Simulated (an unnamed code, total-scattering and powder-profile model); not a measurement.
# Ca₂MnS₄: G(r) from the structure

Space group I4/mmm (no. 139), a = 4.4909 Å, c = 14.0265 Å.

```csv
site,atom,x,y,z
2a,Mn,0,0,0
4e,Ca,1/2,1/2,0.1392
4e,S,1/2,1/2,0.3327
4c,S,0,1/2,0
```

A made-up structure: cell and coordinates come from a PBEsol relaxation of a made-up starting structure.

Simulated PDF in the usual small-box form: Gaussian pair peaks weighted by bi bj/⟨b⟩² (atomic numbers for X-rays), the baseline −4πρ₀r, resolution damping and a Fourier cut at Qmax. Settings: X-ray weights (bi = Z), Uiso Mn 0.0095, Ca 0.0089, S 0.0102 Å², Qmax 18 Å⁻¹, Qdamp 0.06 Å⁻¹, Qbroad 0.02 Å⁻¹, δ₂ 0 Å², r up to 15.0 Å.

Q: Where are the maxima of G(r), and which pairs make the first ones?

| maximum (Å) | G (Å⁻²) | heaviest pairs near it |
| --- | --- | --- |
| 2.27 | 0.9 | Mn–S 2.245 to 2.346 Å, 6 per Mn on average |
| 3.16 | 2.7 | Ca–S 3.200 Å, 4 per Ca on average; S–S 3.176 to 3.248 Å, 6 per S on average |
| 3.75 | 0.7 | Mn–Ca 3.728 Å, 8 per Mn on average |

Weights bi bj/⟨b⟩² an atom pair: Mn–Mn 1.84, Mn–Ca 1.47, Mn–S 1.18, Ca–Ca 1.18, Ca–S 0.94, S–S 0.75.

Further pairs under 3.3 Å, not among the heaviest above: Ca–S 2.715 Å, 1 per Ca; Ca–S 2.976 Å, 4 per Ca.

Maxima of clear prominence from the shortest distance on, r in Å (G in Å⁻²): 2.27 (0.9), 3.16 (2.7), 3.75 (0.7), 4.48 (0.7), 5.41 (2.9), 7.10 (2.4), 8.39 (1.7), 9.50 (1.4), 10.00 (3.3), 11.48 (1.2), 12.24 (2.1), 13.36 (1.8), 14.46 (1.2).

r in Å, G in Å⁻²: 0.90 -0.6, 1.00 -0.6, 1.10 -0.7, 1.20 -0.7, 1.30 -0.8, 1.40 -0.9, 1.50 -0.9, 1.60 -1.0, 1.70 -1.1, 1.80 -1.1, 1.90 -1.1, 2.00 -0.9, 2.10 -0.1, 2.20 0.7, 2.30 0.9, 2.40 0.2, 2.50 -0.6, 2.60 -0.9, 2.70 -0.8, 2.80 -0.2, 2.90 0.6, 3.00 1.6, 3.10 2.5, 3.20 2.6, 3.30 1.5, 3.40 -0.2, 3.50 -0.9, 3.60 -0.3, 3.70 0.5, 3.80 0.5, 3.90 -0.4, 4.00 -1.3, 4.10 -2.0, 4.20 -1.9, 4.30 -1.1, 4.40 0.2, 4.50 0.7, 4.60 -0.3, 4.70 -1.6, 4.80 -1.8, 4.90 -0.6, 5.00 0.9, 5.10 1.9, 5.20 2.4, 5.30 2.7, 5.40 2.9, 5.50 2.6, 5.60 1.3, 5.70 -0.5, 5.80 -1.8, 5.90 -2.5, 6.00 -2.8, 6.10 -2.9, 6.20 -2.5, 6.30 -1.8, 6.40 -1.7, 6.50 -1.7, 6.60 -1.1, 6.70 0.2, 6.80 1.4, 6.90 2.0, 7.00 2.3, 7.10 2.4, 7.20 2.2, 7.30 1.7, 7.40 1.0, 7.50 0.4, 7.60 0.0, 7.70 -0.2, 7.80 -0.6, 7.90 -1.3, 8.00 -1.3, 8.10 -0.4, 8.20 0.8, 8.30 1.5, 8.40 1.7, 8.50 1.2, 8.60 -0.2, 8.70 -1.8, 8.80 -2.8, 8.90 -3.0, 9.00 -2.8, 9.10 -2.0, 9.20 -0.9, 9.30 0.2, 9.40 1.0, 9.50 1.4, 9.60 1.0, 9.70 0.5, 9.80 1.1, 9.90 2.6, 10.00 3.3, 10.10 2.6, 10.20 1.6, 10.30 1.2, 10.40 0.8, 10.50 0.0, 10.60 -0.9, 10.70 -1.7, 10.80 -2.6, 10.90 -3.2, 11.00 -3.0, 11.10 -1.8, 11.20 -0.5, 11.30 0.5, 11.40 1.0, 11.50 1.2, 11.60 0.9, 11.70 0.4, 11.80 0.0

Partial contributions at the maxima (each with its share of the baseline):

```
r (Å)  Mn-Mn  Mn-Ca  Mn-S  Ca-Ca  Ca-S   S-S
 2.25   -0.1   -0.2   2.0   -0.1  -0.4  -0.3
 3.15   -0.1   -0.2  -0.4   -0.2   2.1   1.4
 3.75   -0.1    2.2  -0.4   -0.1  -0.7  -0.3
 4.50    0.5   -0.3  -0.5    1.4  -0.8   0.4
 5.40   -0.1   -0.4  -0.2   -0.3   3.5   0.5
 7.10   -0.1   -0.1  -0.5   -0.4   2.8   0.7
 8.40   -0.2   -0.4   0.9   -0.5   1.5   0.5
 9.50   -0.2   -0.4  -0.4   -0.4   1.7   1.0
10.00    1.3    0.3  -0.3    1.9  -1.2   1.3
11.50   -0.2    0.5   0.1   -0.3   0.4   0.7
12.25   -0.2   -0.6  -0.1   -0.5   2.5   1.0
13.35    0.4    0.8   0.6    0.9  -1.3   0.4
```

Run time: 72 s on 4 threads of Arm Neoverse V1, shared host (unnamed code, cell relaxation, PBEsol, spin-polarised, Ca2MnS4, 7 atoms, k-mesh 8×8×8, cutoff 420 eV).

[Logs are printed without paths, hosts, clocks, repeated set-up lines and the standing remarks that a program may print on its own settings, such as how far it seeks lower states.]

[A formula made up here can match a known compound.]
